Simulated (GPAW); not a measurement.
# 1T-IrSSe monolayer: work function by functional and basis

How far do functional and basis move the work function of 1T-IrSSe monolayer?

Main program and level: GPAW 26.7.0; GPAW, PAW setups; layer in a repeated cell with vacuum, relaxation of atoms and in-plane cell, in the first sound run; inputs show where later runs differ.

This is a report of a sequence of runs, with most program output left out.

## 1. Set-up

The cell holds 3 atoms: 1 Se, 1 Ir and 1 S. Cell: a = 3.456 Å, b = 3.456 Å, c = 18.709 Å, α = 90.0°, β = 90.0°, γ = 120.0°. Vacuum lies along c.

## 2. Relaxing the atoms

Forces are removed first; all later runs use this geometry.

run.py reads:

```python
import json
import numpy as np
from ase import Atoms
from ase.filters import FrechetCellFilter
from ase.optimize import BFGS
from gpaw import GPAW, PW

slab = Atoms(
    ['Se', 'Ir', 'S'],
    positions=[
        [1.72798, 0.99765, 8.00000],
        [0.00000, 0.00000, 9.48792],
        [-0.00000, 1.99530, 10.70846]],
    cell=[[3.45596, 0.0, 0.0], [-1.72798, 2.99295, 0.0], [0.0, 0.0, 18.7085]],
    pbc=[True, True, True])

slab.calc = GPAW(mode=PW(600), xc='PBE', kpts={'size': (9, 9, 1), 'gamma': True},
                 occupations={'name': 'fermi-dirac', 'width': 0.05}, nbands='160%',
                 convergence={'density': 1e-05}, maxiter=200,
                 symmetry={'tolerance': 1e-3}, txt='slab.txt')
result = {}
# The in-plane cell is free; stress needs a cell that repeats along all three vectors
path = []
opt = BFGS(FrechetCellFilter(slab, mask=[1, 1, 0, 0, 0, 1]), maxstep=0.2)
opt.attach(lambda: path.append((slab.get_potential_energy(), slab.positions.tolist(), slab.get_forces().tolist())))
result['relaxed'] = bool(opt.run(fmax=0.02, steps=45))
result['path'] = path
result['cell'] = slab.cell.tolist()
print('in-plane lattice', slab.cell.cellpar().round(4)[[0, 1, 5]])
energy = slab.get_potential_energy()
fermi = slab.calc.get_fermi_level()
v = slab.calc.get_electrostatic_potential().mean((0, 1)) - fermi
n = slab.calc.get_pseudo_density().mean((0, 1))
L = slab.cell[2, 2]
z = np.arange(len(v)) * L / len(v)
low, high = slab.positions[:, 2].min(), slab.positions[:, 2].max()
below, above = np.interp([low - 5.8, high + 5.8], z, v)
slopes = [np.interp(x, z, np.gradient(v, z)) for x in (low - 5.8, high + 5.8)]
eps = np.array([[slab.calc.get_eigenvalues(k, s) for k in range(len(slab.calc.get_ibz_k_points()))]
                for s in range(slab.calc.get_number_of_spins())]) - fermi
top, bottom = eps[eps < 0].max(), eps[eps > 0].min()
dipole = slab.get_dipole_moment()[2]
print(f'energy {energy:.4f} eV, Fermi level {fermi:.4f} eV, dipole {dipole:.5f} e A')
print(f'potential 5.8 A off the faces, from the Fermi level: lower {below:.4f} eV, upper {above:.4f} eV')
print(f'slope of the potential there: lower {slopes[0]:.5f}, upper {slopes[1]:.5f} eV/A')
print(f'nearest levels on the mesh: {top:.4f} and {bottom:.4f} eV')
print('magnetic moment', round(slab.get_magnetic_moment(), 3))
result.update(energy=energy, fermi=fermi, dipole=dipole, below=below, above=above, slopes=slopes, edges=[top, bottom],
              z=z.tolist(), v=v.tolist(), n=n.tolist(), positions=slab.positions.tolist(),
              forces=slab.get_forces(apply_constraint=False).tolist(), moments=slab.get_magnetic_moments().tolist())
json.dump(result, open('result.json', 'w'))
```

Command:

```
OMP_NUM_THREADS=1 OPENBLAS_NUM_THREADS=1 python run.py
```

Wall time 6.5 min (1 thread of Arm Neoverse V1, shared host); peak memory 0.39 GiB.

Numbers from this step:

```yaml
dipole_along_the_normal: 0.001739 e·Å
levels_nearest_the_fermi_level_on_the_mesh: -0.05351, 0.1687 eV from the Fermi level
```

The electrostatic potential energy of an electron (without an applied field's), less the Fermi level, planar mean by z:

z (Å), electrostatic potential energy of an electron (without an applied field's), less the Fermi level, planar mean (eV) and a bar from the least value:
```
      0.0        5.5 ##############################
      0.5        5.5 ##############################
      1.0        5.5 ##############################
      1.5        5.5 ##############################
      2.0        5.5 ##############################
      2.5        5.5 ##############################
      3.0        5.5 ##############################
      3.5        5.5 ##############################
      4.0        5.5 ##############################
      4.5        5.5 ##############################
      5.0        5.5 ##############################
      5.5        5.5 ##############################
      6.0        5.4 ##############################
      6.5        5.1 #############################
      7.0        3.7 ############################
      7.5       -2.1 ####################
      8.0      -15.3 ##
      8.5       -9.0 ##########
      9.0       -8.2 ###########
      9.5      -16.5 
     10.0      -12.4 ######
     10.5      -15.1 ##
     11.0       -4.3 #################
     11.5        3.3 ###########################
     12.0        5.0 #############################
     12.5        5.4 ##############################
     13.0        5.4 ##############################
     13.5        5.5 ##############################
     14.0        5.5 ##############################
     14.5        5.5 ##############################
     15.0        5.5 ##############################
     15.5        5.5 ##############################
     16.0        5.5 ##############################
     16.5        5.5 ##############################
     17.0        5.5 ##############################
     17.5        5.5 ##############################
     18.0        5.5 ##############################
     18.5        5.5 ##############################
```

Pseudo valence density, planar mean against z:

```
z (Å)  pseudo valence density, planar mean (e/Å³)
  4.5                                      6.4e-5
  5.0                                      2.6e-4
  5.5                                     0.00109
  6.0                                     0.00465
  6.5                                      0.0205
  7.0                                      0.0864
  7.5                                       0.265
  8.0                                       0.217
  8.5                                       0.446
  9.0                                       0.613
  9.5                                        1.36
 10.0                                       0.798
 10.5                                       0.442
 11.0                                       0.323
 11.5                                       0.119
 12.0                                      0.0259
 12.5                                     0.00508
 13.0                                     0.00101
 13.5                                      2.1e-4
 14.0                                      4.4e-5
```

The relaxation lowered the energy of the cell by 0.188 eV (energies extrapolated to zero smearing; the optimiser's log prints free energies). The largest force left on a free atom is 0.012 eV/Å.

## 3. The slab's potential

With the geometry fixed, the planar mean of the potential gives the vacuum level on each side.

This step: GPAW, PAW setups; slab in vacuum (GPAW 26.7.0).

The cell differs from the one that the last finished run ended in (c 18.709 → 18.482 Å).

run.py, as its differences from that of step 2:

```diff
@@ -3,4 +3,2 @@
 from ase import Atoms
-from ase.filters import FrechetCellFilter
-from ase.optimize import BFGS
 from gpaw import GPAW, PW
@@ -10,21 +8,14 @@
     positions=[
-        [1.72798, 0.99765, 8.00000],
-        [0.00000, 0.00000, 9.48792],
-        [-0.00000, 1.99530, 10.70846]],
-    cell=[[3.45596, 0.0, 0.0], [-1.72798, 2.99295, 0.0], [0.0, 0.0, 18.7085]],
-    pbc=[True, True, True])
+        [1.81465, 1.04769, 8.00000],
+        [0.00000, -0.00000, 9.43302],
+        [-0.00000, 2.09538, 10.48169]],
+    cell=[[3.6293, 0.0, 0.0], [-1.81465, 3.14307, 0.0], [0.0, 0.0, 18.4817]],
+    pbc=[True, True, False])
 
-slab.calc = GPAW(mode=PW(600), xc='PBE', kpts={'size': (9, 9, 1), 'gamma': True},
+slab.calc = GPAW(mode=PW(400), xc='PBE', kpts={'size': (9, 9, 1), 'gamma': True},
                  occupations={'name': 'fermi-dirac', 'width': 0.05}, nbands='160%',
                  convergence={'density': 1e-05}, maxiter=200,
+                 poissonsolver={'dipolelayer': 'xy'},
                  symmetry={'tolerance': 1e-3}, txt='slab.txt')
 result = {}
-# The in-plane cell is free; stress needs a cell that repeats along all three vectors
-path = []
-opt = BFGS(FrechetCellFilter(slab, mask=[1, 1, 0, 0, 0, 1]), maxstep=0.2)
-opt.attach(lambda: path.append((slab.get_potential_energy(), slab.positions.tolist(), slab.get_forces().tolist())))
-result['relaxed'] = bool(opt.run(fmax=0.02, steps=45))
-result['path'] = path
-result['cell'] = slab.cell.tolist()
-print('in-plane lattice', slab.cell.cellpar().round(4)[[0, 1, 5]])
 energy = slab.get_potential_energy()
```

The job ended after 27 s (1 thread; peak memory 0.19 GiB).

Numbers from this step:

| Quantity | Value |
| --- | --- |
| dipole along the normal | 0.001329 e·Å |
| levels nearest the Fermi level on the mesh | -0.05353, 0.1687 eV from the Fermi level |
| upper work function | 5.460 eV |
| lower work function | 5.480 eV |

Electrostatic potential energy of an electron (without an applied field's), less the Fermi level, planar mean against z:

```
z (Å)  electrostatic potential energy of an electron (without an applied field's), less the Fermi level, planar mean (eV)
  0.0                                                                                                                5.47
  0.5                                                                                                                5.48
  1.0                                                                                                                5.48
  1.5                                                                                                                5.48
  2.0                                                                                                                5.48
  2.5                                                                                                                5.48
  3.0                                                                                                                5.48
  3.5                                                                                                                5.48
  4.0                                                                                                                5.48
  4.5                                                                                                                5.48
  5.0                                                                                                                5.47
  5.5                                                                                                                5.45
  6.0                                                                                                                5.35
  6.5                                                                                                                4.92
  7.0                                                                                                                3.09
  7.5                                                                                                               -4.16
  8.0                                                                                                               -16.2
  8.5                                                                                                               -7.42
  9.0                                                                                                               -9.91
  9.5                                                                                                               -16.5
 10.0                                                                                                               -11.9
 10.5                                                                                                               -14.8
 11.0                                                                                                               -2.08
 11.5                                                                                                                3.84
 12.0                                                                                                                5.13
 12.5                                                                                                                5.39
 13.0                                                                                                                5.45
 13.5                                                                                                                5.46
 14.0                                                                                                                5.46
 14.5                                                                                                                5.46
 15.0                                                                                                                5.46
 15.5                                                                                                                5.46
 16.0                                                                                                                5.46
 16.5                                                                                                                5.46
 17.0                                                                                                                5.46
 17.5                                                                                                                5.46
 18.0                                                                                                                5.46
```

Table of pseudo valence density, planar mean by z:

```
z (Å)  pseudo valence density, planar mean (e/Å³)
 0.00                                           0
 0.62                                           0
 1.23                                           0
 1.85                                           0
 2.46                                      1.7e-6
 3.08                                           0
 3.70                                      9.5e-6
 4.31                                      4.9e-5
 5.13                                      4.9e-4
 5.75                                     0.00286
 6.37                                      0.0176
 6.98                                       0.104
 7.60                                       0.322
 8.21                                       0.334
 8.83                                       0.550
 9.45                                        1.39
10.06                                       0.649
10.68                                       0.369
11.29                                       0.158
11.91                                      0.0248
12.53                                     0.00339
13.14                                      4.8e-4
13.96                                      3.8e-5
14.58                                      4.6e-6
15.20                                      1.5e-6
15.81                                           0
16.43                                           0
17.04                                           0
17.66                                           0
18.28                                           0
```

The potential is flat to 4.7e-5 eV/Å where it is read, so the vacuum is wide enough.

(Continued in part 2 of 3.)

[Logs are printed without paths, hosts, clocks, repeated set-up lines and the standing remarks that a program may print on its own settings, such as how far it seeks lower states.]

[Hosts, paths, dates, database ids (printed as entryN), source tags and the programs' standing remarks are cut or masked in the printed files.]
